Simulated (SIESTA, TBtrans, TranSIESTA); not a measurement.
## Green-function transport: 7 atomic layers of Ge(001), Ge-terminated, between Pd(100) leads (relaxed at zero bias, lead layers held)

Which level of theory is enough for the transmission of 7 atomic layers of Ge(001), Ge-terminated, between Pd(100) leads (relaxed at zero bias, lead layers held)? The current runs along the third cell vector; the first and last atoms are layers of the leads.

Calculated with SIESTA 5.4.2, TranSIESTA 5.4.2 and TBtrans 5.4.2; PBE, numerical atomic orbitals (DZP), PseudoDojo norm-conserving files converted to PSML; other levels are named step by step, in the first sound run; inputs show where later runs differ.

In doubt: a PseudoDojo file used here is known to give poor structures and forces, which bears on pressures, cells, forces and phonons.

## Step 1: Starting point

The cell holds 33 atoms: 26 Pd and 7 Ge. Its edges and angles: a = 3.940 Å, b = 3.940 Å, c = 36.138 Å, α = 90.0°, β = 90.0°, γ = 90.0°. Regions: left electrode layer, 8 atoms (8 Pd); scattering region, 17 atoms (10 Pd and 7 Ge); right electrode layer, 8 atoms (8 Pd). The structure's axis is c.

## Step 2: Relaxing the channel

Contact distances set the coupling to the leads, so they are relaxed before any transport step; the lead layers are held so that they stay copies of the electrode cell.

Input file RELAX.fdf:

```
SystemLabel RELAX
NumberOfAtoms 33
NumberOfSpecies 2
%block ChemicalSpeciesLabel
  1 46 Pd
  2 32 Ge
%endblock ChemicalSpeciesLabel
LatticeConstant 1.0 Ang
%block LatticeVectors
  3.940000 0.000000 0.000000
  0.000000 3.940000 0.000000
  0.000000 0.000000 36.138240
%endblock LatticeVectors
AtomicCoordinatesFormat Ang
%block AtomicCoordinatesAndAtomicSpecies
  0.000000 0.000000 0.985000 1
  1.970000 1.970000 0.985000 1
  1.970000 0.000000 2.955000 1
  0.000000 1.970000 2.955000 1
  0.000000 0.000000 4.925000 1
  1.970000 1.970000 4.925000 1
  1.970000 0.000000 6.895000 1
  0.000000 1.970000 6.895000 1
  0.000000 0.000000 8.865000 1
  1.970000 1.970000 8.865000 1
  1.970000 0.000000 10.835000 1
  0.000000 1.970000 10.835000 1
  0.000000 0.000000 12.637221 2
  1.970000 0.000000 14.119521 2
  1.970000 1.970000 15.601820 2
  0.000000 1.970000 17.084120 2
  0.000000 0.000000 18.566420 2
  1.970000 0.000000 20.048719 2
  1.970000 1.970000 21.531019 2
  1.970000 0.000000 23.333240 1
  0.000000 1.970000 23.333240 1
  0.000000 0.000000 25.303240 1
  1.970000 1.970000 25.303240 1
  1.970000 0.000000 27.273240 1
  0.000000 1.970000 27.273240 1
  0.000000 0.000000 29.243240 1
  1.970000 1.970000 29.243240 1
  1.970000 0.000000 31.213240 1
  0.000000 1.970000 31.213240 1
  0.000000 0.000000 33.183240 1
  1.970000 1.970000 33.183240 1
  1.970000 0.000000 35.153240 1
  0.000000 1.970000 35.153240 1
%endblock AtomicCoordinatesAndAtomicSpecies
XC.Functional GGA
XC.Authors PBE
PAO.BasisSize DZP
PAO.EnergyShift 0.01 Ry
PAO.SplitNorm 0.15
Mesh.Cutoff 250 Ry
ElectronicTemperature 800 K
Spin non-polarized
MaxSCFIterations 70
SCF.MustConverge true
SCF.DM.Tolerance 0.001
SCF.H.Tolerance 0.01 eV
SCF.Mixer.Method Pulay
SCF.Mixer.Weight 0.05
SCF.Mixer.History 10
WriteMullikenPop 1
%block kgrid.MonkhorstPack
  5 0 0 0.0
  0 5 0 0.0
  0 0 1 0.0
%endblock kgrid.MonkhorstPack
Diag.ParallelOverK true
MD.TypeOfRun Broyden
MD.Steps 16
MD.MaxForceTol 0.08 eV/Ang
MD.MaxDispl 0.15 Ang
Geometry.Must.Converge false
WriteForces true
WriteMDXmol true
%block Geometry.Constraints
  atom [1 -- 8]
  atom [26 -- 33]
%endblock Geometry.Constraints
```

Command:

```sh
OMP_NUM_THREADS=1 mpirun -n 4 siesta RELAX.fdf > relax.out
```

The log of the run:

```text
[set-up: chosen lines alone; mixer, timer, moment and ruler lines and repeats of a warning are left out throughout]
                           *  WELCOME TO SIESTA  *
reinit: Reading from file RELAX.fdf
reinit: System Label: RELAX
Semicore shell(s) with  8 electrons included in the valence for Pd
Semicore shell(s) with 10 electrons included in the valence for Ge
%block PAO.Basis                 # Define Basis set
# WARNING: This information might be incomplete!
Pd                    5                    # Species label, number of l-shells
 n=4   0   1                         # n, l, Nzeta
   2.568
   1.000
 n=5   0   2                         # n, l, Nzeta
   7.504      5.540
   1.000      1.000
 n=4   1   1                         # n, l, Nzeta
   2.914
   1.000
 n=5   1   1                         # n, l, Nzeta
   7.504
   1.000
 n=4   2   2                         # n, l, Nzeta
   4.908      3.224
   1.000      1.000
Ge                    4                    # Species label, number of l-shells
 n=4   0   2                         # n, l, Nzeta
   5.264      3.748
   1.000      1.000
 n=4   1   2                         # n, l, Nzeta
   6.996      5.083
   1.000      1.000
 n=3   2   1                         # n, l, Nzeta
   2.782
   1.000
 n=4   2   1                         # n, l, Nzeta
   6.996
   1.000
%endblock PAO.Basis
siesta: System type = bulk
initatomlists: Number of atoms, orbitals, and projectors:     33   620   594
redata: Spin configuration                          = none
redata: Mesh Cutoff                                 =   250.0000 Ry
redata: Max. number of SCF Iter                     =       70
Total number of electrons:   566.000000
siesta: k-grid: Number of k-points = 13
  [ 1 -- 8 ]
  [ 26 -- 33 ]
                        Begin Broyden opt. move =      0
Attempting to read DM from file... Failed...
InitMesh: MESH = 40 x 40 x 360 = 576000
InitMesh: Mesh cutoff (required, used) =   250.000   274.267 Ry
[...]
iscf     Eharris(eV)        E_KS(eV)     FreeEng(eV)     dDmax    Ef(eV) dHmax(eV)
   scf:    1  -112367.865898  -112715.525240  -112716.265188  0.917675 -4.787184 79.283922
   scf:    2   -79715.086770  -102427.785428  -102428.332357  0.900545 -3.128600738.659903
   scf:    3  -109210.085161  -112509.959166  -112510.627701  0.849152 -4.409741117.434814
   scf:    4  -112832.949281  -112830.842397  -112831.663460  0.181161 -4.659321 14.326188
   scf:    5  -112828.152907  -112831.713257  -112832.556638  0.053799 -4.687619  9.977288
   scf:    6  -112835.141310  -112834.714496  -112835.565126  0.027549 -4.703784  7.565338
   scf:    7  -112834.826320  -112835.171168  -112836.022009  0.005410 -4.705592  5.791205
   scf:    8  -112819.738867  -112831.941303  -112832.794935  0.087824 -4.945848 18.624331
   scf:    9  -112825.411362  -112835.481947  -112836.333381  0.034672 -4.994800  9.002732
   scf:   10  -112833.812038  -112834.752933  -112835.600551  0.006750 -5.012969 11.955737
   scf:   11  -112837.654628  -112837.117145  -112837.959307  0.012742 -5.041889  4.975571
   scf:   12  -112836.768850  -112837.421594  -112838.269996  0.014050 -5.043481  2.769431
[... 108 or more further cycles, with the geometry moves between them ...]
   scf:    8  -112810.617474  -112792.226046  -112793.012505  0.010218 -5.066162 48.031530
   scf:    9  -112844.711373  -112822.647206  -112823.451240  0.024409 -5.053898 28.849516
   scf:   10  -112839.948699  -112837.842455  -112838.660101  0.029392 -5.041550  3.033200
   scf:   11  -112838.188183  -112838.113353  -112838.932381  0.005429 -5.039655  0.786416
   scf:   12  -112835.169854  -112837.152910  -112837.969998  0.011032 -5.042791  7.540922
   scf:   13  -112838.283871  -112837.811122  -112838.629489  0.003435 -5.041153  4.315475
   scf:   14  -112838.235542  -112838.105838  -112838.924970  0.004432 -5.039879  1.218842
   scf:   15  -112838.112688  -112838.109353  -112838.928513  0.000208 -5.039524  1.137732
   scf:   16  -112838.094330  -112838.125836  -112838.945363  0.002785 -5.038716  0.562756
   scf:   17  -112838.132260  -112838.131041  -112838.950458  0.001015 -5.038772  0.066560
   scf:   18  -112838.130754  -112838.131080  -112838.950436  0.000466 -5.038621  0.080136
   scf:   19  -112838.131117  -112838.131166  -112838.950549  0.000184 -5.038552  0.009508
SCF Convergence by DM+H criterion
max |DM_out - DM_in|         :     0.0001844422
max |H_out - H_in|      (eV) :     0.0095079230
SCF cycle converged after 19 iterations
[...]
siesta: E_KS(eV) =          -112838.1312
[...]
Max    0.061372    constrained
[...]
outcoor: Relaxed atomic coordinates (Ang):
[...]
siesta: Final energy (eV):
siesta:  Band Struct. =  -17502.489323
siesta:       Kinetic =   44893.061181
siesta:       Hartree =  103776.606477
siesta:         Edftu =       0.000000
siesta:       Eso     =       0.000000
siesta:    Ext. field =       0.000000
siesta:         Exch. =  -18049.901280
siesta:         Corr. =   -1067.437825
siesta:     Bulk bias =       0.000000
siesta:   Exch.-corr. =  -19117.339104
siesta:  Ion-electron = -254805.211482
siesta:       Ion-ion =   12414.751761
siesta:       Ekinion =       0.000000
siesta: D3 dispersion =       0.000000
siesta:         Total = -112838.131166
siesta:         Fermi =      -5.038552
[...]
WARNING: BASIS_ENTHALPY and BASIS_HARRIS_ENTHALPY files are deprecated. They will be removed in future releases.
[...]
Job completed
Job completed
```

Wall time 13 min (4 MPI ranks of Arm Neoverse V1, shared host); peak memory 1.4 GiB.

Relaxation path:

```csv
step,energy less that of the first step (eV)
1,0.0000
2,-0.1989
3,-0.4913
4,-0.4922
5,-0.5106
6,-0.5124
```

The atoms that moved most (Å):

```csv
atom,dx,dy,dz,length
Ge19,0.000,0.000,0.196,0.196
Ge13,0.000,0.000,-0.194,0.194
Pd12,0.000,0.000,0.068,0.068
Pd21,0.000,0.000,-0.067,0.067
Ge14,0.000,0.000,-0.020,0.020
Ge18,0.000,0.000,0.019,0.019
Ge17,0.000,0.000,0.016,0.016
Pd9,0.000,0.000,0.016,0.016
```

The relaxed structure:

```xyz
33
Lattice="3.9400 0.0000 0.0000 0.0000 3.9400 0.0000 0.0000 0.0000 36.1382" Properties=species:S:1:pos:R:3 pbc="T T T"
Pd    0.0000    0.0000    0.9850
Pd    1.9700    1.9700    0.9850
Pd    1.9700    0.0000    2.9550
Pd    0.0000    1.9700    2.9550
Pd    0.0000    0.0000    4.9250
Pd    1.9700    1.9700    4.9250
Pd    1.9700    0.0000    6.8950
Pd    0.0000    1.9700    6.8950
Pd    0.0000    0.0000    8.8807
Pd    1.9700    1.9700    8.8599
Pd    1.9700    0.0000   10.8283
Pd    0.0000    1.9700   10.9034
Ge    0.0000    0.0000   12.4431
Ge    1.9700    0.0000   14.0998
Ge    1.9700    1.9700   15.5862
Ge    0.0000    1.9700   17.0844
Ge    0.0000    0.0000   18.5825
Ge    1.9700    0.0000   20.0682
Ge    1.9700    1.9700   21.7267
Pd    1.9700    0.0000   23.3417
Pd    0.0000    1.9700   23.2658
Pd    0.0000    0.0000   25.3123
Pd    1.9700    1.9700   25.2889
Pd    1.9700    0.0000   27.2652
Pd    0.0000    1.9700   27.2803
Pd    0.0000    0.0000   29.2432
Pd    1.9700    1.9700   29.2432
Pd    1.9700    0.0000   31.2132
Pd    0.0000    1.9700   31.2132
Pd    0.0000    0.0000   33.1832
Pd    1.9700    1.9700   33.1832
Pd    1.9700    0.0000   35.1532
Pd    0.0000    1.9700   35.1532
```

This step gave:

- free energy: -112838.9505 eV
- Fermi energy: -5.039 eV
- orbitals: 620
- largest force component on a free atom: 0.06137 eV/Å
- geometry steps: 7

The path lists 6 of the run's 7 geometries; the energy of the last one is missing from the table. From the first geometry to the last the energy changes by -0.523 eV.

## Step 3: The electrode

This step: PBE, numerical atomic orbitals (DZP), PseudoDojo norm-conserving files converted to PSML; periodic bulk run (SIESTA 5.4.2).

System of this step: principal layer of the lead. The structure is cubic, space group Fm-3m (No. 225). Conventional cell: a = 3.940 Å, b = 3.940 Å, c = 3.940 Å, α = 90.00°, β = 90.00°, γ = 90.00°. Nearest to Pd lie 12 Pd at 2.79 Å.

First the electrode alone: a periodic run of one principal layer, saved for the self-energies. Its Fermi level is the reference for all that follows.

Input file ELEC.fdf:

```
SystemLabel ELEC
NumberOfAtoms 8
NumberOfSpecies 2
%block ChemicalSpeciesLabel
  1 46 Pd
  2 32 Ge
%endblock ChemicalSpeciesLabel
LatticeConstant 1.0 Ang
%block LatticeVectors
  3.940000 0.000000 0.000000
  0.000000 3.940000 0.000000
  0.000000 0.000000 7.880000
%endblock LatticeVectors
AtomicCoordinatesFormat Ang
%block AtomicCoordinatesAndAtomicSpecies
  0.000000 0.000000 0.985000 1
  1.970000 1.970000 0.985000 1
  1.970000 0.000000 2.955000 1
  0.000000 1.970000 2.955000 1
  0.000000 0.000000 4.925000 1
  1.970000 1.970000 4.925000 1
  1.970000 0.000000 6.895000 1
  0.000000 1.970000 6.895000 1
%endblock AtomicCoordinatesAndAtomicSpecies
XC.Functional GGA
XC.Authors PBE
PAO.BasisSize DZP
PAO.EnergyShift 0.01 Ry
PAO.SplitNorm 0.15
Mesh.Cutoff 300 Ry
ElectronicTemperature 300 K
Spin non-polarized
MaxSCFIterations 200
SCF.MustConverge true
SCF.DM.Tolerance 0.0001
SCF.H.Tolerance 0.001 eV
SCF.Mixer.Method Pulay
SCF.Mixer.Weight 0.05
SCF.Mixer.History 10
WriteMullikenPop 1
%block kgrid.MonkhorstPack
  8 0 0 0.0
  0 8 0 0.0
  0 0 12 0.0
%endblock kgrid.MonkhorstPack
Diag.ParallelOverK true
TS.HS.Save true
TS.DE.Save true
```

Command:

```sh
OMP_NUM_THREADS=1 mpirun -n 4 siesta ELEC.fdf > dzp.lead.out
```

The log of the run:

```text
[set-up: chosen lines alone; mixer, timer, moment and ruler lines and repeats of a warning are left out throughout]
                           *  WELCOME TO SIESTA  *
reinit: Reading from file ELEC.fdf
reinit: System Label: ELEC
Semicore shell(s) with  8 electrons included in the valence for Pd
Semicore shell(s) with 10 electrons included in the valence for Ge
%block PAO.Basis                 # Define Basis set
# WARNING: This information might be incomplete!
Pd                    5                    # Species label, number of l-shells
 n=4   0   1                         # n, l, Nzeta
   2.568
   1.000
 n=5   0   2                         # n, l, Nzeta
   7.504      5.540
   1.000      1.000
 n=4   1   1                         # n, l, Nzeta
   2.914
   1.000
 n=5   1   1                         # n, l, Nzeta
   7.504
   1.000
 n=4   2   2                         # n, l, Nzeta
   4.908      3.224
   1.000      1.000
Ge                    4                    # Species label, number of l-shells
 n=4   0   2                         # n, l, Nzeta
   5.264      3.748
   1.000      1.000
 n=4   1   2                         # n, l, Nzeta
   6.996      5.083
   1.000      1.000
 n=3   2   1                         # n, l, Nzeta
   2.782
   1.000
 n=4   2   1                         # n, l, Nzeta
   6.996
   1.000
%endblock PAO.Basis
siesta: System type = bulk
initatomlists: Number of atoms, orbitals, and projectors:      8   152   144
redata: Spin configuration                          = none
redata: Mesh Cutoff                                 =   300.0000 Ry
redata: Max. number of SCF Iter                     =      200
Total number of electrons:   144.000000
siesta: k-grid: Number of k-points = 424
Attempting to read DM from file... Failed...
InitMesh: MESH = 48 x 48 x 90 = 207360
InitMesh: Mesh cutoff (required, used) =   300.000   360.524 Ry
[...]
iscf     Eharris(eV)        E_KS(eV)     FreeEng(eV)     dDmax    Ef(eV) dHmax(eV)
   scf:    1   -29450.066745   -29485.292289   -29485.331885  0.466571 -4.824968  2.659064
   scf:    2   -29486.029108   -29485.668582   -29485.708199  0.018758 -4.911695  2.321378
   scf:    3   -29487.309479   -29486.851105   -29486.894308  0.125806 -5.512921  0.027051
   scf:    4   -29486.844147   -29486.848242   -29486.892102  0.005801 -5.543916  0.088212
   scf:    5   -29486.850481   -29486.850116   -29486.894755  0.006351 -5.534620  0.002425
   scf:    6   -29486.848281   -29486.849373   -29486.894194  0.002843 -5.549142  0.050518
   scf:    7   -29486.850560   -29486.850156   -29486.894755  0.002949 -5.534422  0.003205
   scf:    8   -29486.850127   -29486.850142   -29486.894756  0.000171 -5.535401  0.000379
mix: Pulay -- inversion failed, > SVD [rank/size] 4 / 7
   scf:    9   -29486.850152   -29486.850147   -29486.894757  0.000037 -5.535517  0.000171
SCF Convergence by DM+H criterion
max |DM_out - DM_in|         :     0.0000367668
max |H_out - H_in|      (eV) :     0.0001705798
SCF cycle converged after 9 iterations
[...]
siesta: E_KS(eV) =           -29486.8501
[...]
Max    0.006461    constrained
[...]
siesta: Final energy (eV):
siesta:  Band Struct. =   -4726.571936
siesta:       Kinetic =    9874.526635
siesta:       Hartree =    5747.681278
siesta:         Edftu =       0.000000
siesta:       Eso     =       0.000000
siesta:    Ext. field =       0.000000
siesta:         Exch. =   -4340.853594
siesta:         Corr. =    -261.008606
siesta:     Bulk bias =       0.000000
siesta:   Exch.-corr. =   -4601.862201
siesta:  Ion-electron =  -22291.705460
siesta:       Ion-ion =  -18215.490399
siesta:       Ekinion =       0.000000
siesta: D3 dispersion =       0.000000
siesta:         Total =  -29486.850147
siesta:         Fermi =      -5.535517
[...]
WARNING: BASIS_ENTHALPY and BASIS_HARRIS_ENTHALPY files are deprecated. They will be removed in future releases.
[...]
Mulliken Atomic Populations:
Atom #   charge [q] valence [e]  Species
     1     0.000000   18.000000  Pd
     2     0.000000   18.000000  Pd
     3     0.000000   18.000000  Pd
     4     0.000000   18.000000  Pd
     5    -0.000000   18.000000  Pd
     6    -0.000000   18.000000  Pd
     7    -0.000000   18.000000  Pd
     8    -0.000000   18.000000  Pd
--------------------
 Total    -0.000000
[...]
Job completed
Job completed
```

Elapsed: 32 s, on 4 MPI ranks; peak memory 0.84 GiB.

This step gave:

```
free energy                                    : -29486.8948 eV
Fermi energy                                   : -5.536 eV
orbitals                                       : 152
largest coupling past the next principal layer : 0 eV
```

SIESTA lists orbital radii in bohr. The longest on the lead's atoms, 7.50 bohr, is 3.97 Å, so two such orbitals overlap up to 7.94 Å; the nearest atoms of layers two apart are 10.05 Å apart. The projectors of the pseudopotentials let the Hamiltonian reach a little farther than the overlap.

A principal layer may touch only the next one. The stored Hamiltonian has no element past the next layer.

(Continued in part 2 of 4.)

[Logs are printed without paths, hosts, clocks, repeated set-up lines and the standing remarks that a program may print on its own settings, such as how far it seeks lower states.]

[Hosts, paths, dates, database ids (printed as entryN), source tags and the programs' standing remarks are cut or masked in the printed files.]

[The hand estimate by Mott's formula is printed only where it lies within 25 % of the full integral.]
